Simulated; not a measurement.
# Simulated STM of Ti2NCl2 MXene, 2 layers, AA, part 2 of 2

What would an STM show on Ti2NCl2 MXene, 2 layers, AA at several biases?

Plane-wave DFT, PBE-D3(BJ), built-in PAW (the session's first sound run).

So far. Step 2 (Relaxation): The lattice constant a goes from 3.029 to 3.199 Å.

## 3. Band densities for the images (continued)

Band density in the ca plane at fractional y = 0.333, with atoms of Ti and Cl within 0.2 Å of it.

Values in Å⁻³, 5 rows by 16 columns, each cell a mean:
```
0.00 0.00 0.00 0.00 0.00 0.00 0.00 0.01 0.13 0.16 0.06 0.02 0.02 0.02 0.00 0.00
0.00 0.00 0.00 0.00 0.00 0.00 0.00 0.01 0.37 0.38 0.07 0.01 0.02 0.03 0.00 0.00
0.00 0.00 0.00 0.00 0.00 0.00 0.00 0.01 0.14 0.17 0.07 0.02 0.02 0.02 0.00 0.01
0.00 0.00 0.00 0.00 0.00 0.00 0.01 0.01 0.02 0.05 0.04 0.06 0.01 0.00 0.00 0.01
0.00 0.00 0.00 0.00 0.00 0.00 0.01 0.01 0.02 0.04 0.04 0.06 0.01 0.00 0.00 0.01
```
Columns run along c (16.0 Å, from fractional 0.04 to 0.56 of the cell), rows up along a (3.2 Å). Atoms in or near the plane, at fractional coordinates: Ti at (0.33, 0.67), Cl at (0.45, 0.67).

By hand: a state at energy E under a flat barrier decays with κ = 0.512 √(barrier in eV) Å⁻¹. For the window at +0.8 V the mean barrier is 4.28 − (+0.40) = 3.88 eV, so κ = 1.01 Å⁻¹ for states at the zone centre; the fit gives 1.10 Å⁻¹. It is larger, as for states with momentum along the surface, which decay faster.

Over the biases and setpoints the corrugation runs from 0.0088 to 0.29 Å.

## 4. Varying the input

A run with a changed input: it repeats the earlier run that gave the images with kpoints.mp_grid.grid from [24, 24, 1] to [6, 6, 1]; its output block differs too.

Input file input.yaml:

```yaml
crystal:
  lattice:
    - [3.1990189324, 0.0, 0.0]
    - [-1.5995094662, 2.7704316626, 0.0]
    - [0.0, 0.0, 30.8165524135]
  atoms:
    - { symbol: Cl, position: [0.3333333333, 0.6666666667, 0.2758257928] }
    - { symbol: Ti, position: [0.6666666667, 0.3333333333, 0.3303570962] }
    - { symbol: "N", position: [0.0, 0.0, 0.3632875099] }
    - { symbol: Ti, position: [0.3333333333, 0.6666666667, 0.3962742916] }
    - { symbol: Cl, position: [0.6666666667, 0.3333333333, 0.4505719796] }
    - { symbol: Cl, position: [0.3333333333, 0.6666666667, 0.5494280297] }
    - { symbol: Ti, position: [0.6666666667, 0.3333333333, 0.6037257125] }
    - { symbol: "N", position: [0.0, 0.0, 0.6367124954] }
    - { symbol: Ti, position: [0.3333333333, 0.6666666667, 0.669642905] }
    - { symbol: Cl, position: [0.6666666667, 0.3333333333, 0.7241742072] }
kpoints:
  mp_grid: { grid: [6, 6, 1] }
hamiltonian:
  xc: pbe
  dispersion: d3bj
scf:
  occupations: { method: fermi_dirac, width: 0.05 }
  convergence: { dr2_threshold: 1.0e-09 }
  n_extra_bands: 18
efield:
  axis: 3
  dipole_correction: true
  ramp_position: 0.97
  ramp_width: 0.06
output:
  band_densities: [{ e_range: [-2.0, 0] }, { e_range: [0, 2.0] }]
  write_potential: true
  write_density: true
  volumetric_format: npy
```

Launch:

```bash
dft run input.yaml --threads 4 --pin off --max-ram 6144MiB --backend cpu --events-out ev --progress --plain --runs-dir out
```

It took 4 s on 4 threads of Arm Neoverse V2, shared host; peak memory 0.69 GiB; 15 s of CPU time.

```csv
quantity,this run,earlier run,difference
"work function, upper face (eV)",4.194,4.282,-0.088
decay constant at -2 V (Å⁻¹),1.379,1.359,0.019
"corrugation at -2 V, setpoint from 3 Å (Å)",0.3158,0.2771,0.039
decay constant at +2 V (Å⁻¹),1.056,1.047,0.0081
"corrugation at +2 V, setpoint from 3 Å (Å)",0.07622,0.07682,-6.1e-4
```

What moves beyond 0.01 in its unit (for the dipole 0.5 % and 5e-5 e·Å, for corrugations under 0.1 Å a tenth of their size): work function, upper face (-0.0879 eV), corrugation at -2 V, setpoint from 3 Å (+0.0387 Å) and decay constant at -2 V (+0.0194 Å⁻¹).

The change shows in the results, which are not taken further.

## 5. The same run with other settings

Another changed input: it repeats the earlier run that gave the images with efield.dipole_correction from true to false and efield.amplitude to 0.05; its output block differs too.

Edit input.yaml of step 4 so:

```diff
@@ -17,3 +17,3 @@
 kpoints:
-  mp_grid: { grid: [6, 6, 1] }
+  mp_grid: { grid: [24, 24, 1] }
 hamiltonian:
@@ -27,5 +27,6 @@
   axis: 3
-  dipole_correction: true
+  dipole_correction: false
   ramp_position: 0.97
   ramp_width: 0.06
+  amplitude: 0.05
 output:
```

It took 35 s on 4 threads; peak memory 1.4 GiB.

```
                                  quantity  this run  earlier run  difference
             dipole along the normal (e·Å)   0.07339     -2.64e-7       0.073
              decay constant at -2 V (Å⁻¹)     1.397        1.359       0.038
corrugation at -2 V, setpoint from 3 Å (Å)    0.2772       0.2771      1.2e-4
              decay constant at +2 V (Å⁻¹)     1.097        1.047       0.050
corrugation at +2 V, setpoint from 3 Å (Å)   0.07786      0.07682      0.0010
```

The applied field differs between the two, so the dipoles differ in any case.

With the dipole correction off, the periodic images add a field of their own to the typed one.

Besides the dipole, what moves beyond 0.01 in its unit (for the dipole 0.5 % and 5e-5 e·Å, for corrugations under 0.1 Å a tenth of their size): decay constant at +2 V (+0.0496 Å⁻¹) and decay constant at -2 V (+0.0376 Å⁻¹).

These numbers are not those of the isolated slab.

## 6. What came out

```
work function                                                         : 4.28 eV
filled states, sample bias -0.8 V, setpoint the mean density at 3 Å   : corrugation 0.27 Å, highest over Cl
filled states, sample bias -0.8 V, setpoint the mean density at 4.5 Å : corrugation 0.083 Å, highest 1.9 Å off the nearest upper atom (Cl)
filled states, sample bias -2 V, setpoint the mean density at 3 Å     : corrugation 0.28 Å, highest over Cl
filled states, sample bias -2 V, setpoint the mean density at 4.5 Å   : corrugation 0.084 Å, highest over Cl
filled states, sample bias -3 V, setpoint the mean density at 3 Å     : corrugation 0.29 Å, highest over Cl
filled states, sample bias -3 V, setpoint the mean density at 4.5 Å   : corrugation 0.090 Å, highest over Cl
empty states, sample bias +0.8 V, setpoint the mean density at 3 Å    : corrugation 0.10 Å, highest over Cl
empty states, sample bias +0.8 V, setpoint the mean density at 4.5 Å  : corrugation 0.013 Å, highest over Cl
empty states, sample bias +2 V, setpoint the mean density at 3 Å      : corrugation 0.077 Å, highest over Cl
empty states, sample bias +2 V, setpoint the mean density at 4.5 Å    : corrugation 0.0088 Å, too flat to name a site
empty states, sample bias +3 V, setpoint the mean density at 3 Å      : corrugation 0.13 Å, highest over Cl
empty states, sample bias +3 V, setpoint the mean density at 4.5 Å    : corrugation 0.045 Å, highest over Cl
```

The bright spots lie over Cl or, by bias and height, over a site between the upper atoms in the filled states and over Cl in the empty states, with corrugations from 0.0088 to 0.29 Å. Between 3 and 5 Å the density falls as exp(−2κz) with κ from 1.00 to 1.36 Å⁻¹, so the current drops by a factor of 7.3 to 15 per ångström. The Tersoff-Hamann model takes an s-wave tip and leaves out forces between tip and sample. The first relaxation ran with spin and lost its moment, and the later runs have none; other magnetic states were not tried. The MXene's terminations sit over the metal atoms of its far layer; the site over carbon or nitrogen, which some compounds prefer, was not run.

[Logs are printed without paths, hosts, clocks, repeated set-up lines and the standing remarks that a program may print on its own settings, such as how far it seeks lower states.]

[Hosts, paths, dates, database ids (printed as entryN), source tags and the programs' standing remarks are cut or masked in the printed files.]
